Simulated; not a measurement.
# P2Ir (P2_1/c): a band-gap study from LDA to G0W0 at the band limit

Wanted: the gap of P2Ir (P2_1/c) by functionals, hybrids and G0W0, carried to the basis limit, with what remains uncertain.

Calculated with an electronic-structure code; density functionals, hybrids, G0W0, plane waves, PAW.

## (1) The structure

It takes space group P2_1/c (No. 14, monoclinic). Conventional cell: a = 5.772 Å, b = 5.807 Å, c = 5.872 Å, α = 90.00°, β = 111.25°, γ = 90.00°. P has 1 P at 2.22 Å and 3 Ir at 2.41 to 2.42 Å nearest. Nearest to P lie 1 P at 2.22 Å and 3 Ir at 2.33 to 2.35 Å. Nearest to Ir lie 6 P at 2.33 to 2.42 Å. Farther neighbours are not listed.

The cell and positions are those that the Materials Project relaxed with its own functionals (PBE, PBE+U or r2SCAN), kept fixed. At the settings of the band run the largest force is still 0.26 eV/Å. Spin-orbit coupling is left out unless a step names it. The default PAW set here is soft_2. Its files were made with PBE.

## (2) LDA bands

The cheap functional maps the bands first; the places of the edges decide which points the dearer methods must see.

This step: DFT, LDA, plane waves, PAW.

input.yaml

```yaml
crystal:
  lattice:
    - [5.7723350975, 0.0, 0.0]
    - [0.0, 5.80673151, 0.0]
    - [-2.1284997265, 0.0, 5.4731408836]
  atoms:
    - { symbol: P, position: [0.1580067, 0.88188186, 0.87028772] }
    - { symbol: P, position: [0.8419933, 0.38188186, 0.62971228] }
    - { symbol: P, position: [0.8419933, 0.11811814, 0.12971228] }
    - { symbol: P, position: [0.1580067, 0.61811814, 0.37028772] }
    - { symbol: P, position: [0.33432299, 0.37720527, 0.18854639] }
    - { symbol: P, position: [0.66567701, 0.87720527, 0.31145361] }
    - { symbol: P, position: [0.66567701, 0.62279473, 0.81145361] }
    - { symbol: P, position: [0.33432299, 0.12279473, 0.68854639] }
    - { symbol: Ir, position: [0.27186641, 0.49883041, 0.79157869] }
    - { symbol: Ir, position: [0.72813359, 0.99883041, 0.70842131] }
    - { symbol: Ir, position: [0.72813359, 0.50116959, 0.20842131] }
    - { symbol: Ir, position: [0.27186641, 0.00116959, 0.29157869] }
kpoints:
  mp_grid: { grid: [4, 4, 4] }
  band_path:
    path:
      - [0.0, 0.0, 0.0]
      - [0.0, 0.5, 0.0]
      - [0.0, 0.5, 0.5]
      - [0.0, 0.0, 0.5]
      - [0.0, 0.0, 0.0]
      - [-0.5, 0.0, 0.5]
      - [-0.5, 0.5, 0.5]
      - [0.0, 0.5, 0.0]
      - [-0.5, 0.5, 0.0]
      - [-0.5, 0.0, 0.0]
      - [0.0, 0.0, 0.0]
    npoints: 10
hamiltonian:
  xc: lda
scf:
  occupations: { method: fermi_dirac, width: 0.02 }
  n_extra_bands: 8
output:
  eigenvalues: true
  forces: true
  stress: true
```

Command:

```bash
$ dft run input.yaml --threads 24 --pin off --max-ram 82944MiB --backend cuda --events-out ev --progress --plain --runs-dir out --devices 1 --max-vram 78GiB
```

Numbers of over 12 decimals in the logs are rounded to 6 here.

Output:

```text
scf.n_extra_bands = 8 over 54 filled bands (N_el = 108.0): the run solves 62 bands
GPUs: using 1 of 1 available (devices: 1).
Engine: dft, aarch64-unknown-linux-gnu
Pseudopotentials: kind: paw
Pseudopotential: P, paw, valence charge 5, recommended cutoff 420 eV (normal), P.paw
Pseudopotential: Ir, paw, valence charge 17, recommended cutoff 420 eV (normal), Ir.paw
Functional definition: SPW92
  exchange = slater_x
  correlation = pw_c
device memory: the entry about to start is reckoned to put 4.0 GiB on a device that reports 111.4 GiB free (of which the cap on the GPU budget leaves the run 78.0 GiB)
GPU FFT provider: cuFFT
GPU libraries: cuBLAS 13.8.1, cuFFT 12.4.0, cuSOLVER 12.3.2
GPU matrix products: emulated (plane waves: as basis.precision tells), large ones in fixed point in workspaces of 1.00 GiB
Crystal: 12 atoms, lattice volume = 183.451 Å³
Basis set: ecut = 420 eV, 3599 PW (Γ)
Bands: 62, of which v1, the nominal top of the filled ones, is band 54 counted from 1 (53 counted from 0)
Symmetry: 4 space group operations
Space group: P21/c (ITA 14), of the structure as read, at distance tolerance 5.7e-5 Å
k-points: 30 of 64
Non-local potential: P, projectors of the file, l = 0: 2, l = 1: 2, l = 2: 2
Non-local potential: Ir, projectors of the file, l = 0: 3, l = 1: 2, l = 2: 2, l = 3: 1
PAW form: soft (Blöchl's): semilocal exchange-correlation on the pseudo side does not see the compensation charge
PAW frozen core: P, regenerated for the run's functional, and the local potential with it (the file was generated under x = pbe(κ = 0.804, μ = 0.219515), c = pbe(β = 0.066725))
PAW frozen core: Ir, regenerated for the run's functional, and the local potential with it (the file was generated under x = pbe(κ = 0.804, μ = 0.219515), c = pbe(β = 0.066725))
PAW one-centre angular grid: P, 110 points (default); XC on 64 Gauss nodes
PAW one-centre angular grid: Ir, 590 points (default); XC on 64 Gauss nodes
Initial density: superposition of atomic densities (neutral atoms: chi_scale 0, normalization atom), corrected by the library's trained network
Initial wavefunctions: pseudopotential atomic-orbital guess
GPU buffer pool allocated for 64000 grid points (all kernels)
GPU transforms: local potential and band sums: pruned to the plane-wave sphere, on 40×40×40
Functional: x = slater, c = lda
SCF iter   1: F=—  HF=-52471.018320 eV  |F-HF|=—  |Δ(HF+E_count)|=         —  Δρ=6.84e-3  dr2=5.32e-2  ethr=1.77e-3  ⟨swp⟩=7.5  Hψ=7889  notcnv=0
preconditioner: auto → Resta (q_TF=auto, 2.498 Å⁻¹)  ε∞=10.6  [insulator: Δε(μ)=0.625 eV  Ē_g=7.704 eV  σ=0.020 eV  W_gap=1.00  n_scr=52 (ndim 8)  ℏωp=23.9 eV  f_vac=0.000  D(μ)=0.00/eV (n_scr^D=0)  ε∞_Penn≈10.6]
SCF iter   2: F=—  HF=-52471.008487 eV  |F-HF|=—  |Δ(HF+E_count)|=   9.83e-3  Δρ=3.80e-3  dr2=1.55e-2  ethr=4.93e-5  ⟨swp⟩=2.6  Hψ=2973  notcnv=0  defer=60
SCF iter   3: F=—  HF=-52471.005248 eV  |F-HF|=—  |Δ(HF+E_count)|=   3.24e-3  Δρ=4.14e-4  dr2=3.49e-4  ethr=1.43e-5  ⟨swp⟩=2.1  Hψ=3031  notcnv=0  defer=60
SCF iter   4: F=—  HF=-52471.004743 eV  |F-HF|=—  |Δ(HF+E_count)|=   5.05e-4  Δρ=1.28e-4  dr2=2.12e-5  ethr=3.23e-7  ⟨swp⟩=2.0  Hψ=2730  notcnv=0  defer=60
SCF iter   5: F=—  HF=-52471.004919 eV  |F-HF|=—  |Δ(HF+E_count)|=   1.77e-4  Δρ=2.15e-5  dr2=7.60e-7  ethr=1.96e-8  ⟨swp⟩=2.5  Hψ=2962  notcnv=0  defer=60
SCF iter   6: F=-52471.004919 eV  HF=-52471.004919 eV  |F-HF|=1.81e-8  |Δ(HF+E_count)|=   3.95e-8  Δρ=5.21e-6  dr2=5.96e-8  ethr=9.26e-11  ⟨swp⟩=10.6  Hψ=7723  notcnv=0
SCF 1 converged in 6 iterations: F = -52471.004919 eV  dr2 = 5.96e-8
[...]
concurrent solve slots: 21 of 24 are kept, ahead of what memory takes: no pass of the eigensolver takes more rounds on 21
device memory: the entry about to start is reckoned to put 12.1 GiB on a device that reports 111.4 GiB free (of which the cap on the GPU budget leaves the run 78.0 GiB)
NSCF: frozen V_eff on 101 k-points
SCF converged after 6 iterations
Free energy (F): -52471.004919 eV
Harris-Foulkes:  -52471.004919 eV  (|F-HF|=1.81e-8)
Internal energy: -52471.004919 eV  (E = F + TS)
E sigma→0 (E₀):  -52471.004919 eV
Fermi energy:    14.083144 eV
--- Per-component energies (eV) ---
  E_band       = -822.399189
  E_kinetic    = 3074.107925
  E_local      = -8179.793421  (includes V_loc(G=0)·N_el)
  E_nonlocal   = 591.715185
  E_hartree    = 3205.438081
  E_xc         = -1565.589556
  E_vxc        = -1700.397711  (∫ρ·V_xc dr)
  E_paw        = -40132.715833  (= ΣΔE_a)
  E_vpaw       = -1018.918922  (= ΣTr[D̂ρ^β])
  E_aug_tail   = 0.000227  (compensation charges beyond the density's cutoff)
  E_ewald      = -9466.752748
  E_core_change = 2.585221  (= ΣΔE_core)
  E_smearing   = -0.000000  (= −TS)
  E_closure    = -0.000000  (closes the sum)
  Σ components = -52471.004919   (vs F -52471.004919, Δ=0.00e0)
--- Forces (eV/Å), atoms counted from 1 ---
  atom   1  P     -0.15975170    -0.16662963     0.10208580
  atom   2  P      0.15975170    -0.16662963    -0.10208580
  atom   3  P      0.15975170     0.16662963    -0.10208580
  atom   4  P     -0.15975170     0.16662963     0.10208580
  atom   5  P      0.14839672    -0.18538043    -0.09339278
  atom   6  P     -0.14839672    -0.18538043     0.09339278
  atom   7  P     -0.14839672     0.18538043     0.09339278
  atom   8  P      0.14839672     0.18538043    -0.09339278
  atom   9  Ir     0.05530496     0.02427043     0.04494058
  atom  10  Ir    -0.05530496     0.02427043    -0.04494058
  atom  11  Ir    -0.05530496    -0.02427043    -0.04494058
  atom  12  Ir     0.05530496    -0.02427043     0.04494058
  max |Σ_I F_I| component: 6.25e-17 eV/Å
--- Stress (GPa, compression-positive) ---
       -6.077711       0.000000      -0.507685
        0.000000      -6.045819       0.000000
       -0.507685       0.000000      -6.210054
  P = ⅓ Tr σ = -6.1112 GPa (-61.112 kbar)
--- Band table (eV; the first three rows and the last of 30) ---
  k-point 0: bands = [... 50 lower, 11.7532, 12.1566, 12.3436, 12.4760, 14.3842, 15.1850, 16.1156, 16.5011, ... 4 higher]
  k-point 1: bands = [... 50 lower, 11.9313, 12.0072, 12.5784, 12.9211, 14.6599, 15.1509, 16.1093, 16.2192, ... 4 higher]
  k-point 2: bands = [... 50 lower, 11.9370, 11.9370, 13.3082, 13.3082, 15.1219, 15.1219, 15.8258, 15.8258, ... 4 higher]
  k-point 29: bands = [... 50 lower, 12.9944, 12.9944, 13.7679, 13.7679, 15.3879, 15.3879, 16.1485, 16.1485, ... 4 higher]
```

Run time: 1.9 s. Hardware: 1 × NVIDIA GB200 (shared by 2 runs) with 24 threads of Arm Neoverse V2, shared host; peak memory 1.1 GiB.

Numbers from this step:

- pressure: -6.111 GPa
- filled bands: 54
- gap: 0.6163 eV
- valence top at: E
- conduction bottom at: Γ
- least direct gap: 1.526 eV

The gap is indirect, with the least direct gap 0.91 eV higher. The pressure of -6 GPa says that this functional would shrink the cell; it is kept.

Electronic bands along the path, in eV, zero at the top of the highest nominally filled band:

| point | band 51 | band 52 | band 53 | band 54 | band 55 | band 56 | band 57 | band 58 |
| --- | --- | --- | --- | --- | --- | --- | --- | --- |
| Γ | -2.01 | -1.61 | -1.42 | -1.29 | 0.62 | 1.42 | 2.35 | 2.73 |
| halfway | -1.45 | -1.30 | -1.16 | -0.94 | 0.81 | 1.50 | 2.39 | 2.67 |
| Z | -1.09 | -1.09 | -0.55 | -0.55 | 1.28 | 1.28 | 2.59 | 2.59 |
| halfway | -1.22 | -1.22 | -0.52 | -0.52 | 1.23 | 1.23 | 2.74 | 2.74 |
| D | -1.19 | -1.19 | -0.12 | -0.12 | 1.41 | 1.41 | 2.09 | 2.09 |
| halfway | -1.19 | -1.19 | -0.64 | -0.64 | 1.36 | 1.36 | 1.92 | 1.92 |
| B | -1.83 | -1.83 | -0.46 | -0.46 | 1.35 | 1.35 | 2.06 | 2.06 |
| halfway | -1.84 | -1.76 | -1.19 | -0.85 | 0.89 | 1.38 | 2.34 | 2.45 |
| Γ | -2.01 | -1.61 | -1.42 | -1.29 | 0.62 | 1.42 | 2.35 | 2.73 |
| halfway | -1.62 | -1.38 | -1.16 | -0.83 | 1.02 | 2.01 | 2.36 | 2.48 |
| A | -0.86 | -0.86 | -0.74 | -0.74 | 2.35 | 2.35 | 2.41 | 2.41 |
| halfway | -1.17 | -1.17 | -0.59 | -0.59 | 2.02 | 2.02 | 2.35 | 2.35 |
| E | -0.77 | -0.77 | 0.00 | 0.00 | 1.62 | 1.62 | 2.38 | 2.38 |
| halfway | -1.06 | -1.06 | -0.80 | -0.80 | 1.66 | 1.66 | 2.56 | 2.56 |
| Z | -1.09 | -1.09 | -0.55 | -0.55 | 1.28 | 1.28 | 2.59 | 2.59 |
| halfway | -1.01 | -1.01 | -0.81 | -0.81 | 1.34 | 1.34 | 2.73 | 2.73 |
| C2 | -0.97 | -0.97 | -0.22 | -0.22 | 1.63 | 1.63 | 1.86 | 1.86 |
| halfway | -1.27 | -1.06 | -0.56 | -0.21 | 1.46 | 1.73 | 2.00 | 2.05 |
| Y2 | -1.62 | -1.55 | -0.30 | -0.07 | 1.47 | 1.77 | 2.10 | 2.26 |
| halfway | -1.71 | -1.63 | -1.13 | -0.88 | 1.08 | 1.61 | 2.27 | 2.66 |
| Γ | -2.01 | -1.61 | -1.42 | -1.29 | 0.62 | 1.42 | 2.35 | 2.73 |

## (3) LDA+SOC

Spin-orbit coupling can split or shift the edges; a non-collinear run measures by how much.

This step: DFT, LDA with spin-orbit coupling, plane waves, PAW.

input.yaml: that of step 2 with these lines changed.

```diff
@@ -26,10 +26,7 @@
       - [0.0, 0.0, 0.5]
-      - [0.0, 0.0, 0.0]
       - [-0.5, 0.0, 0.5]
       - [-0.5, 0.5, 0.5]
-      - [0.0, 0.5, 0.0]
       - [-0.5, 0.5, 0.0]
       - [-0.5, 0.0, 0.0]
-      - [0.0, 0.0, 0.0]
-    npoints: 10
+    npoints: 1
 hamiltonian:
@@ -38,3 +35,6 @@
   occupations: { method: fermi_dirac, width: 0.02 }
-  n_extra_bands: 8
+  n_extra_bands: 16
+magnetization:
+  noncollinear: true
+  spin_orbit: true
 output:
```

Output:

```text
[...]
GPUs: using 1 of 1 available (devices: 1).
[...]
non-collinear run that drives no moment, with spin-orbit: no starting moment large enough to seed its density (crystal.atoms[].spin), no starting occupations that ask for one, no magnetisation constraint and no magnetic field, so the semilocal B_xc is pinned to zero
[...]
Crystal: 12 atoms, lattice volume = 183.451 Å³
Basis set: ecut = 420 eV, 3599 PW (Γ)
[...]
SCF iter   5: F=—  HF=-52593.389673 eV  |F-HF|=—  |Δ(HF+E_count)|=   3.09e-4  Δρ=4.64e-4  dr2=4.86e-4  dr2_m=0.00e0 (ungated)  ethr=6.04e-6  |M|=0.00e0 ∫|m|=0.00e0 μB  |m|>n=0.0e0 m-floor=0.0e0 τ_xc=0.0e0  β_m=0.91  ⟨swp⟩=2.0  Hψ=2856  notcnv=0  defer=288
[...]
SCF 1 converged in 8 iterations: F = -52593.387616 eV  dr2 = 2.97e-8
[...]
SCF converged after 8 iterations
[...]
```

It took 1.8 s on 1 × NVIDIA GB200 (shared by 2 runs) with 24 threads; peak memory 1.4 GiB.

Numbers from this step:

| Item | Value |
| --- | --- |
| pressure | -6.098 GPa |
| gap | 0.6147 eV |
| valence top at | E |
| conduction bottom at | Γ |
| least direct gap | 1.421 eV |

The gap is that of LDA.

## (4) r2SCAN

r2SCAN sits between gradient functionals and hybrids in what it does to gaps, at little more than semilocal cost.

This step: DFT, r2SCAN, plane waves, PAW.

input.yaml: that of step 3 with these lines changed.

```diff
@@ -32,9 +32,6 @@
 hamiltonian:
-  xc: lda
+  xc: r2scan
 scf:
-  occupations: { method: fermi_dirac, width: 0.02 }
-  n_extra_bands: 16
-magnetization:
-  noncollinear: true
-  spin_orbit: true
+  occupations: { method: fixed }
+  n_extra_bands: 8
 output:
```

Output:

```text
[...]
GPUs: using 1 of 1 available (devices: 1).
[...]
GPU FFT provider: cuFFT
GPU libraries: cuBLAS 13.8.1, cuFFT 12.4.0, cuSOLVER 12.3.2
[...]
Crystal: 12 atoms, lattice volume = 183.451 Å³
Basis set: ecut = 500 eV, 4651 PW (Γ), exchange–correlation on 180×180×180 points (64 copies of the dense FFT grid, shifted against one another)
[...]
k-point 0: bands = [... 50 lower, 11.7488, 12.1601, 12.4151, 12.5329, 14.5892, 15.4104, 16.5061, 16.8879, ... 4 higher]
  k-point 1: bands = [... 50 lower, 11.9348, 12.0309, 12.6333, 12.9802, 14.8950, 15.4052, 16.4959, 16.6133, ... 4 higher]
  k-point 2: bands = [... 50 lower, 11.9581, 11.9581, 13.3692, 13.3692, 15.3941, 15.3941, 16.2066, 16.2066, ... 4 higher]
  k-point 29: bands = [... 50 lower, 13.0481, 13.0481, 13.8724, 13.8724, 15.7883, 15.7883, 16.4476, 16.4476, ... 4 higher]
[key lines of the parts left out:]
SCF converged after 7 iterations
Free energy (F): -53878.151527 eV
Fermi energy:    13.872385 eV
P = ⅓ Tr σ = -0.3527 GPa (-3.527 kbar)
```

Elapsed: 1.6 s, on 1 × NVIDIA GB200 (shared by 2 runs) with 24 threads; peak memory 1.2 GiB; 4.2 s of CPU time.

This step gave:

```yaml
pressure: -0.3527 GPa
gap: 0.7169 eV
valence_top_at: E
conduction_bottom_at: Γ
least_direct_gap: 1.709 eV
```

The gap stands +0.10 eV against LDA.

## (5) HSE06

The screened hybrid is the usual rung above semilocal functionals: a quarter of exact exchange, cut off beyond a few ångström.

This step: DFT, HSE06, plane waves, PAW.

input.yaml: that of step 4 with these lines changed.

```diff
@@ -32,3 +32,3 @@
 hamiltonian:
-  xc: r2scan
+  xc: hse06
 scf:
@@ -38,3 +38 @@
   eigenvalues: true
-  forces: true
-  stress: true
```

Output:

```text
[...]
GPUs: using 1 of 1 available (devices: 1).
[...]
davidson cushion auto → on  (no smearing: the cushion is to keep the highest requested band from converging to the state above it; pin scf.eigensolver.cushion to override)
[...]
Crystal: 12 atoms, lattice volume = 183.451 Å³
Basis set: ecut = 420 eV, 3599 PW (Γ)
Bands: 62, of which v1, the nominal top of the filled ones, is band 54 counted from 1 (53 counted from 0)
[...]
Fermi energy:    13.616611 eV
[...]
--- Band table (eV; the first three rows and the last of 30) ---
  k-point 0: bands = [... 50 lower, 11.2504, 11.5480, 11.9416, 12.0867, 14.7509, 15.6644, 16.6982, 17.1106, ... 4 higher]
  k-point 1: bands = [... 50 lower, 11.3299, 11.5488, 12.1711, 12.6262, 15.0323, 15.6142, 16.6972, 16.8397, ... 4 higher]
  k-point 2: bands = [... 50 lower, 11.5588, 11.5588, 13.0079, 13.0079, 15.5429, 15.5429, 16.4312, 16.4312, ... 4 higher]
  k-point 29: bands = [... 50 lower, 12.7037, 12.7037, 13.6166, 13.6166, 15.9874, 15.9874, 16.6994, 16.6994, ... 4 higher]
[key lines of the parts left out:]
Free energy (F): -53807.692384 eV
```

Run time: 12 s. Hardware: 1 × NVIDIA GB200 (shared by 2 runs) with 24 threads; peak memory 2.1 GiB.

This step gave:

| Item | Value |
| --- | --- |
| gap | 1.134 eV |
| valence top at | E |
| conduction bottom at | Γ |
| least direct gap | 2.174 eV |

The gap stands +0.52 eV against LDA.

## (6) PBE0

PBE0 keeps its quarter of exact exchange at all distances, which suits crystals with ε∞ near 4 best.

This step: DFT, PBE0, plane waves, PAW.

input.yaml: that of step 5 with these lines changed.

```diff
@@ -32,3 +32,3 @@
 hamiltonian:
-  xc: hse06
+  xc: pbe0
 scf:
```

Output:

```text
[...]
GPUs: using 1 of 1 available (devices: 1).
[...]
Crystal: 12 atoms, lattice volume = 183.451 Å³
Basis set: ecut = 420 eV, 3599 PW (Γ)
Bands: 62, of which v1, the nominal top of the filled ones, is band 54 counted from 1 (53 counted from 0)
Symmetry: 4 space group operations
[...]
k-points: 30 of 64
[...]
Fermi energy:    13.303690 eV
[...]
--- Band table (eV; the first three rows and the last of 30) ---
  k-point 0: bands = [... 50 lower, 10.8740, 11.1661, 11.5846, 11.7126, 15.0887, 16.0135, 17.0619, 17.4795, ... 4 higher]
  k-point 1: bands = [... 50 lower, 10.9409, 11.1810, 11.8057, 12.2775, 15.3761, 15.9590, 17.0599, 17.2038, ... 4 higher]
  k-point 2: bands = [... 50 lower, 11.1989, 11.1989, 12.6666, 12.6666, 15.8900, 15.8900, 16.7890, 16.7890, ... 4 higher]
  k-point 29: bands = [... 50 lower, 12.3587, 12.3587, 13.3037, 13.3037, 16.3254, 16.3254, 17.0629, 17.0629, ... 4 higher]
[key lines of the parts left out:]
Free energy (F): -53798.230706 eV
```

Wall time 13 s (1 × NVIDIA GB200 (shared by 2 runs) with 24 threads); peak memory 2.1 GiB.

This step gave:

```
gap                  : 1.785 eV
valence top at       : E
conduction bottom at : Γ
least direct gap     : 2.846 eV
```

The gap stands +1.17 eV against LDA.

(Part 1 of 3 ends here.)

[Paths, hosts, dates, memory and timing lines, banners, echoed tables and standing remarks are left out of the program output.]

[Logs are printed without paths, hosts, clocks, repeated set-up lines and the standing remarks that a program may print on its own settings, such as how far it seeks lower states.]

[Runs of the session that timed out or met a known fault of the program may be left out.]

[Cells called generated may have been cut or substituted from an entry of the Crystallography Open Database or the Materials Project.]

[Hosts, paths, dates, database ids (printed as entryN), source tags and the programs' standing remarks are cut or masked in the printed files.]
